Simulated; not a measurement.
# Se and O on Al(100), ontop start, 2x2 cell: photoemission fingerprints

Aim: how the adsorbate changes the work function, the valence spectrum and the core levels in Se and O on Al(100), ontop start, 2x2 cell.

Method: DFT, PBE, plane-wave PAW, default files, scalar-relativistic.

This is a report of a sequence of runs, with most program output left out.

## Step 1: The starting structure

The cell holds 5 atoms: 5 Al. Cell: a = 2.857 Å, b = 2.857 Å, c = 23.080 Å, α = 90.0°, β = 90.0°, γ = 90.0°. It derives from Al. Vacuum lies along c.

## Step 2: The clean face

The clean face is the reference for what the added atoms change.

input.yaml reads:

```yaml
crystal:
  lattice:
    - [2.856711396, 0.0, 0.0]
    - [0.0, 2.856711396, 0.0]
    - [0.0, 0.0, 23.08]
  atoms:
    - { symbol: Al, position: [0.0, 0.0, 0.675043328] }
    - { symbol: Al, position: [0.5, 0.5, 0.587521664] }
    - { symbol: Al, position: [0.0, 0.0, 0.5] }
    - { symbol: Al, position: [0.5, 0.5, 0.412478336] }
    - { symbol: Al, position: [0.0, 0.0, 0.324956672] }
kpoints:
  mp_grid: { grid: [14, 14, 1] }
scf:
  occupations: { method: fermi_dirac, width: 0.05 }
  n_extra_bands: 12
hamiltonian:
  xc: pbe
  pseudopotentials: { kind: paw }
output:
  forces: true
  write_potential: true
  volumetric_format: []
  dos:
    projected: true
    de: 0.05
    e_range: [-30, 12]
    method: { smearing: { sigma: 0.1, scheme: gaussian } }
efield:
  axis: 3
  dipole_correction: true
relax:
  f_tol: 0.03
  max_steps: 50
  constraints: [{ sites: [2, 3, 4] }]
```

Started as:

```
dft run input.yaml --threads 4 --pin off --max-ram 12288MiB --backend cpu --events-out ev --progress --plain --runs-dir out
```

The job ended after 5.6 s (4 threads of Arm Neoverse V2, shared host; peak memory 0.47 GiB; 21 s of CPU time).

Relaxation path:

| step | energy less that of the first step (eV) | largest force component (eV/Å) |
| --- | --- | --- |
| 1 | 0.0000 | 0.0774 |
| 2 | -0.0022 | 0.0218 |

Forces are held to the 8 operations that the run works with; a distortion that breaks them can't arise in this run.

The atoms that moved most (Å):

| atom | dx | dy | dz | length |
| --- | --- | --- | --- | --- |
| Al1 | 0.000 | 0.000 | 0.063 | 0.063 |
| Al2 | 0.000 | 0.000 | 0.029 | 0.029 |

This step gave:

| Item | Value |
| --- | --- |
| free energy | -2686.5655 eV |
| energy at zero smearing | -2686.5530 eV |
| smearing term TS | 0.02504 eV |
| Fermi energy | 1.122 eV |
| symmetry operations | 8 |
| zero of energy | Fermi level |
| share of occupied states in no projected shell | 0.015 of the occupied states in the window |
| DOS at the Fermi level | 3.269 states/eV/cell |
| work function, upper face | 4.274 eV |
| work function, lower face | 4.288 eV |

This run's widths, added to any smearing of the DOS itself: Gaussian 0.1 eV, Lorentzian 0.2 eV plus 0.05 an eV of depth. Table of intensity by binding energy, zero at the Fermi level; values in % of the maximum within 13 eV:

| binding energy (eV) | 21.2 eV | 60 eV | 400 eV | 1486.7 eV | 8047.8 eV |
| --- | --- | --- | --- | --- | --- |
| -1 | 3.34 | 3.30 | 3.35 | 3.40 | 3.43 |
| 0 | 47.7 | 48.0 | 47.4 | 46.3 | 45.6 |
| 1 | 94.4 | 94.6 | 94.3 | 94.1 | 94.0 |
| 2 | 85.5 | 85.7 | 85.4 | 84.9 | 84.5 |
| 3 | 77.0 | 73.9 | 78.1 | 82.7 | 85.8 |
| 4 | 76.6 | 72.1 | 78.4 | 85.7 | 90.6 |
| 5 | 67.9 | 63.5 | 69.3 | 74.9 | 78.5 |
| 6 | 63.4 | 59.0 | 64.7 | 70.1 | 73.5 |
| 7 | 46.6 | 43.1 | 47.5 | 51.5 | 54.1 |
| 8 | 42.2 | 38.5 | 43.3 | 48.0 | 51.1 |
| 9 | 32.2 | 28.4 | 33.4 | 38.2 | 41.4 |
| 10 | 21.5 | 17.8 | 22.7 | 27.8 | 31.2 |
| 11 | 7.32 | 5.87 | 7.82 | 9.96 | 11.4 |
| 12 | - | 1.93 | 2.36 | 2.82 | 3.13 |

From the Fermi level. The planar mean, electrostatic potential by z:

| z (Å) | planar mean, electrostatic potential (eV) |
| --- | --- |
| 0.0 | 4.28 |
| 0.5 | 4.28 |
| 1.0 | 4.29 |
| 1.5 | 4.29 |
| 2.0 | 4.29 |
| 2.5 | 4.29 |
| 3.0 | 4.29 |
| 3.5 | 4.29 |
| 4.0 | 4.28 |
| 4.5 | 4.26 |
| 5.0 | 4.20 |
| 5.5 | 3.96 |
| 6.0 | 3.14 |
| 6.5 | 0.550 |
| 7.0 | -4.66 |
| 7.5 | -5.87 |
| 8.0 | -5.09 |
| 8.5 | -2.11 |
| 9.0 | -5.07 |
| 9.5 | -6.06 |
| 10.0 | -5.30 |
| 10.5 | -2.17 |
| 11.0 | -4.97 |
| 11.5 | -6.07 |
| 12.0 | -5.36 |
| 12.5 | -2.04 |
| 13.0 | -4.61 |
| 13.5 | -6.03 |
| 14.0 | -5.55 |
| 14.5 | -2.19 |
| 15.0 | -4.14 |
| 15.5 | -5.84 |
| 16.0 | -5.41 |
| 16.5 | -0.962 |
| 17.0 | 2.67 |
| 17.5 | 3.81 |
| 18.0 | 4.15 |
| 18.5 | 4.24 |
| 19.0 | 4.26 |
| 19.5 | 4.27 |
| 20.0 | 4.27 |
| 20.5 | 4.27 |
| 21.0 | 4.27 |
| 21.5 | 4.27 |
| 22.0 | 4.27 |
| 22.5 | 4.28 |

The spectra weight each projected shell by its atomic cross section (Dirac–Hartree–Slater) and angular factor, for unpolarised light with the analyser at 54.7° from the beam. Broadening, on top of any smearing of the DOS itself: a Gaussian of 0.1 eV and a Lorentzian of 0.2 eV plus 0.05 times the binding energy (full widths), Fermi edge at 300 K. Each atom is damped by exp[−depth/(λ cos θ)], θ = 0° from the normal, λ from the universal curve. Curves are cut 10 eV under the photon energy, above any shell that the free atom's threshold puts out of reach, or at the lower edge of the window: 11.2 eV at 21.2 eV, 12.5 eV at 60 eV, 12.5 eV at 400 eV, 12.5 eV at 1486.7 eV and 12.5 eV at 8047.8 eV. Dipole terms alone, which is rough above 3 keV; no background, satellites or final-state effects.

How the area divides among the shells (%):

| shell | 21.2 eV | 60 eV | 400 eV | 1486.7 eV | 8047.8 eV |
| --- | --- | --- | --- | --- | --- |
| Al 3s | 52.6 | 39.5 | 58.7 | 81.5 | 95.5 |
| Al 3p | 47.4 | 60.5 | 41.3 | 18.5 | 4.5 |

Cross sections used, in Mb an electron:

| shell | 21.2 eV | 60 eV | 400 eV | 1486.7 eV | 8047.8 eV |
| --- | --- | --- | --- | --- | --- |
| Al 3s | 0.15 | 0.11 | 0.0054 | 3.5e-4 | 4.3e-6 |
| Al 3p | 0.070 | 0.084 | 0.0019 | 4.0e-5 | 1.0e-7 |

At the Fermi level the DOS is 3.27 states/eV a cell, and on the broadened curves Al 3p holds 72 % of the total there.

## Step 3: Relaxation

System of this step: Al20SeO. The cell holds 22 atoms: 1 Se, 1 O and 20 Al. Its edges and angles: a = 5.713 Å, b = 5.713 Å, c = 25.430 Å, α = 90.0°, β = 90.0°, γ = 90.0°. It derives from Al. How the cell was made: adsorbate; added: Se; second: O; site: ontop; coverage 0.25 monolayer; cell: 2x2; on one face. Regions: ad, 2 atoms (1 Se and 1 O); L1, 4 atoms (4 Al); L2, 4 atoms (4 Al); L3, 4 atoms (4 Al); rest, 8 atoms (8 Al). Vacuum lies along c.

The cut or typed positions aren't at rest, and spectra shift with geometry, so the relaxation comes first. 12 atoms are held to stand for the bulk. A dipole correction cancels the field between unlike faces.

input.yaml reads:

```yaml
crystal:
  lattice:
    - [5.713422792, 0.0, 0.0]
    - [0.0, 5.713422792, 0.0]
    - [0.0, 0.0, 25.43]
  atoms:
    - { symbol: Se, position: [0.001480532, 0.0, 0.705072749] }
    - { symbol: O, position: [0.752725208, 0.75, 0.689343295] }
    - { symbol: Al, position: [0.0, 0.0, 0.61266221] }
    - { symbol: Al, position: [0.5, 0.0, 0.61266221] }
    - { symbol: Al, position: [0.0, 0.5, 0.61266221] }
    - { symbol: Al, position: [0.5, 0.5, 0.61266221] }
    - { symbol: Al, position: [0.25, 0.25, 0.53322847] }
    - { symbol: Al, position: [0.75, 0.25, 0.53322847] }
    - { symbol: Al, position: [0.25, 0.75, 0.53322847] }
    - { symbol: Al, position: [0.75, 0.75, 0.53322847] }
    - { symbol: Al, position: [0.0, 0.0, 0.453794731] }
    - { symbol: Al, position: [0.5, 0.0, 0.453794731] }
    - { symbol: Al, position: [0.0, 0.5, 0.453794731] }
    - { symbol: Al, position: [0.5, 0.5, 0.453794731] }
    - { symbol: Al, position: [0.25, 0.25, 0.374360991] }
    - { symbol: Al, position: [0.75, 0.25, 0.374360991] }
    - { symbol: Al, position: [0.25, 0.75, 0.374360991] }
    - { symbol: Al, position: [0.75, 0.75, 0.374360991] }
    - { symbol: Al, position: [0.0, 0.0, 0.294927251] }
    - { symbol: Al, position: [0.5, 0.0, 0.294927251] }
    - { symbol: Al, position: [0.0, 0.5, 0.294927251] }
    - { symbol: Al, position: [0.5, 0.5, 0.294927251] }
kpoints:
  mp_grid: { grid: [6, 6, 1] }
scf:
  occupations: { method: fermi_dirac, width: 0.05 }
  n_extra_bands: 17
hamiltonian:
  xc: pbe
  pseudopotentials: { kind: paw }
output:
  forces: true
  write_potential: true
  volumetric_format: []
efield:
  axis: 3
  dipole_correction: true
relax:
  f_tol: 0.03
  max_steps: 45
  constraints: [{ sites: [10, 11, 12, 13, 14, 15, 16, 17, 18, 19, 20, 21] }]
```

The job ended after 13 min (4 threads; peak memory 1.8 GiB).

The steps of the relaxation (22 of 46):

| step | energy less that of the first step (eV) | largest force component (eV/Å) |
| --- | --- | --- |
| 1 | 0.0000 | 1.3850 |
| 3 | -0.8822 | 1.0213 |
| 5 | -1.6765 | 1.4267 |
| 7 | -2.3081 | 1.2264 |
| 10 | -3.9476 | 1.7595 |
| 12 | -4.6731 | 0.4527 |
| 14 | -4.7493 | 0.1118 |
| 16 | -4.7701 | 0.0478 |
| 18 | -4.7721 | 0.0185 |
| 20 | -4.7721 | 0.0142 |
| 22 | -4.7722 | 0.0133 |
| 25 | -4.7727 | 0.0296 |
| 27 | -4.7738 | 0.0522 |
| 29 | -4.7775 | 0.0914 |
| 31 | -4.7878 | 0.1441 |
| 33 | -4.8073 | 0.1697 |
| 35 | -4.8372 | 0.0639 |
| 37 | -4.8489 | 0.1444 |
| 40 | -5.2305 | 0.6302 |
| 42 | -5.3734 | 0.2559 |
| 44 | -5.3728 | 0.2123 |
| 46 | -5.3994 | 0.0186 |

Relaxation step 44 was tried and not accepted.

The atoms that moved most (Å):

| atom | dx | dy | dz | length |
| --- | --- | --- | --- | --- |
| O2 | -0.889 | -1.798 | -0.998 | 2.240 |
| Al6 | 0.118 | -2.014 | 0.220 | 2.030 |
| Se1 | 0.487 | -1.706 | -0.448 | 1.830 |
| Al4 | -0.345 | -1.728 | 0.482 | 1.827 |
| Al5 | -0.563 | -0.290 | 0.246 | 0.680 |
| Al8 | -0.019 | -0.027 | -0.120 | 0.124 |
| Al7 | 0.007 | 0.063 | 0.059 | 0.087 |
| Al10 | 0.019 | -0.037 | 0.071 | 0.082 |

This step gave:

```yaml
free_energy: -16786.1987 eV
energy_at_zero_smearing: -16786.1645 eV
smearing_term_ts: 0.06838 eV
fermi_energy: 1.040 eV
symmetry_operations: 1
work_function_upper_face: 4.451 eV
work_function_lower_face: 4.309 eV
```

The relaxation ends 245 meV an atom lower, with a largest force component of 0.019 eV/Å on the free atoms. Between step 2 and this run (22 atoms) the value for the work function, upper face moves from 4.27 eV to 4.45 eV (+4 %).

## Step 4: Layer-resolved bands, DOS and potential

This is the main run. States are solved along the surface zone's path and weighed by where they lie along the normal, since photoemission sees the top layers. The cell holds 4 small cells, so the bands are unfolded.

input.yaml reads:

```yaml
crystal:
  lattice:
    - [5.713422792, 0.0, 0.0]
    - [0.0, 5.713422792, 0.0]
    - [0.0, 0.0, 25.43]
  atoms:
    - { symbol: Se, position: [0.0867507765, -0.2985216678, 0.6874482439] }
    - { symbol: O, position: [0.5971719634, 0.4352969279, 0.6500864793] }
    - { symbol: Al, position: [0.0048762569, -0.008957508, 0.6142874658] }
    - { symbol: Al, position: [0.4396787102, -0.3024303244, 0.6316023046] }
    - { symbol: Al, position: [-0.0985408319, 0.4491943077, 0.6223430762] }
    - { symbol: Al, position: [0.520733699, 0.1474554408, 0.6213257709] }
    - { symbol: Al, position: [0.2512230849, 0.2610958249, 0.5355359403] }
    - { symbol: Al, position: [0.7466317232, 0.2453169601, 0.5285151024] }
    - { symbol: Al, position: [0.2534996803, 0.7537795805, 0.5333813818] }
    - { symbol: Al, position: [0.7533385684, 0.7435871295, 0.5360338891] }
    - { symbol: Al, position: [0.0, 0.0, 0.453794731] }
    - { symbol: Al, position: [0.5, 0.0, 0.453794731] }
    - { symbol: Al, position: [0.0, 0.5, 0.453794731] }
    - { symbol: Al, position: [0.5, 0.5, 0.453794731] }
    - { symbol: Al, position: [0.25, 0.25, 0.374360991] }
    - { symbol: Al, position: [0.75, 0.25, 0.374360991] }
    - { symbol: Al, position: [0.25, 0.75, 0.374360991] }
    - { symbol: Al, position: [0.75, 0.75, 0.374360991] }
    - { symbol: Al, position: [0.0, 0.0, 0.294927251] }
    - { symbol: Al, position: [0.5, 0.0, 0.294927251] }
    - { symbol: Al, position: [0.0, 0.5, 0.294927251] }
    - { symbol: Al, position: [0.5, 0.5, 0.294927251] }
kpoints:
  mp_grid: { grid: [8, 8, 1] }
scf:
  occupations: { method: fermi_dirac, width: 0.05 }
  n_extra_bands: 23
hamiltonian:
  xc: pbe
  pseudopotentials: { kind: paw }
output:
  forces: true
  write_potential: true
  volumetric_format: []
  efg: { contact_densities: true }
  dos:
    projected:
      site_lists:
        adsorbate: [0, 1]
        layer_1: [2, 3, 4, 5]
        layer_2: [6, 7, 8, 9]
        layer_3: [10, 11, 12, 13]
        other_layers: [14, 15, 16, 17, 18, 19, 20, 21]
    de: 0.05
    e_range: [-30, 12]
    method: { smearing: { sigma: 0.15, scheme: gaussian } }
  eigenstates:
    kpoints:
      - [0.0, 0.0, 0.0]
      - [-0.07142857, -0.07142857, 0.0]
      - [-0.14285714, -0.14285714, 0.0]
      - [-0.21428571, -0.21428571, 0.0]
      - [-0.28571429, -0.28571429, 0.0]
      - [-0.35714286, -0.35714286, 0.0]
      # [... 24 more points ...]
      - [0.0, -0.2, 0.0]
      - [0.0, -0.1, 0.0]
    e_range: [-8.0, 4.0]
    unfold:
      supercell_matrix: [[2, 0, 0], [0, 2, 0], [0, 0, 1]]
      layers:
        axis: 3
        edges: [0.137633, 0.427054, 0.427154, 0.578578, 0.578678, 0.844741]
efield:
  axis: 3
  dipole_correction: true
```

Wall time 2.1 min (4 threads); peak memory 2.8 GiB.

This step gave:

| Quantity | Value |
| --- | --- |
| free energy | -16786.2750 eV |
| energy at zero smearing | -16786.2493 eV |
| smearing term TS | 0.05135 eV |
| Fermi energy | 1.057 eV |
| share of occupied states in no projected shell | 0.0135 of the occupied states in the window |
| DOS at the Fermi level | 6.679 states/eV/cell |
| work function, upper face | 4.444 eV |
| work function, lower face | 4.315 eV |

A(k,E), total over k along the path and E. Zero: Fermi level.

Ten even steps from '_' (0.09 eV⁻¹) to '@' (5.30 eV⁻¹), each cell a mean:
```
==--------::::::::==--==++::::--==--..____..::..________..##==--======
--::----::::::::==--==........__--::..::__..__..__..........====--::--
------++::::::------..::__________......::........__......::##**::----
----====::..----::==--____________--..::::______........::----::::----
..----..--==--..++..::..::..__....::==::__....::::::::--::....++++--..
====++::==::..++..--______........________..__..::....________====--==
**======::--++::--__________________--::::__..............__::::******
++++--::::++::::..________________________..::__....______::::..--==++
::==::++++::::--..____________________::::--..::______..::::....--##::
@@++**--::::--..__....______________..::::__::........::..__..--::::@@
----::..==::____..____..............__....::::__::::::......--::..++--
====--==......____..____________________----..........__..--::__++..==
--::::....____..____....____________..........::......::--::..==..++--
..==::__::__..__....______..________......----..------::....==::++::..
......::__::________..::..............____..::::::::::..::==::----....
__..--............______........__________..----......--==::--++..____
______..::........______________________::......----====::--++________
______::..........::..______________..::____..----::....++==__________
________::::__..____..::..______..::..____::__::::--++**..____________
________......__..______..::::::..______..__::__==--..________________
__________--........__________________::......--..........____________
____________..::__......__________..::..__::....______________________
```
Columns: k along the path (Å⁻¹) from 0 to 3.75; rows upwards: E (eV) from -7.7 to 3.7.

A(k,E), top over k along the path and E. Zero: Fermi level.

Ten even steps from '0' (0.05 eV⁻¹) to '9' (0.77 eV⁻¹), each cell a mean:
```
65654446364656899521135332123646456
44445444454343212233131223333256544
44344554632211110333322211222345634
44564235343201010133411122213442264
25623443323332123345032323233224552
65233212000112322100121232210014736
54443222100010000023402121122135455
64432331111000000001123011111441146
25333222111000111101141311124431442
33344321122111110122312222342114523
53423221111122222211123133432246455
23232320111211111111231222212541332
33564323222221222222234521256435323
78424343432113221234333477754354687
86775523244554444443346578755656888
56523456522134442211243655454547655
23464443543422224333435433466574322
21233343344220222257424254312420212
01112223223431012530140201131013110
11244421322224433012213111213430101
33323343332122221225655778787555343
33221224234322222474355554311111233
```
Columns: k along the path (Å⁻¹) from 0 to 3.75; rows upwards: E (eV) from -7.7 to 3.7.

A(k,E), middle over k along the path and E. Zero: Fermi level.

Ten even steps from '_' (0.01 eV⁻¹) to '@' (2.42 eV⁻¹), each cell a mean:
```
--::::----........----::--______....______....____________**==::::::--
::..::::........--::--..________::......__..__________..__..::::--::::
::::::==..::::--::::..::__________..__........____________..++++::::::
::::==--....--::::----____________--......________..____....--....::::
..::::..::--::..==..::....______..::--..______............____==++::..
----==::--::..==..--______......__________..__........________==--::--
**==----::..++..--__________________--::::______..____....__....++++**
====::..::==::::..________________________....____________....__----==
..==::++++....::______________________::..::__..______......____--##..
@@++++::..::--________________________..::__............______::....@@
::::::..--::________________......______......__........__..::::__==::
====--==____..__________________________--::__....______..::..__==..==
--........________________________________....::______::--..__==..++--
__--::__..________________________________----__::::::::____==::==..__
______::__..________........____....________..........__..==..::::____
____::..__________________________________..----......::--..::==______
________::______________________________..__....----==--..::++________
______::______..__..__________________..____..--::::....++==__________
________::::__________....________....____..__::::::++++..____________
________..__..____________......____________..__==--..________________
__________::__..______________________....__..::______________________
____________....____..______________..____..__________________________
```
Columns: k along the path (Å⁻¹) from 0 to 3.75; rows upwards: E (eV) from -7.7 to 3.7.

(Part 1 of 3 ends here.)

[Logs are printed without paths, hosts, clocks, repeated set-up lines and the standing remarks that a program may print on its own settings, such as how far it seeks lower states.]

[Hosts, paths, dates, database ids (printed as entryN), source tags and the programs' standing remarks are cut or masked in the printed files.]

[Maps of the electrostatic potential energy from the program leave out the sawtooth potential of an applied field or a dipole correction, so their vacuum need not be flat; work functions include it.]
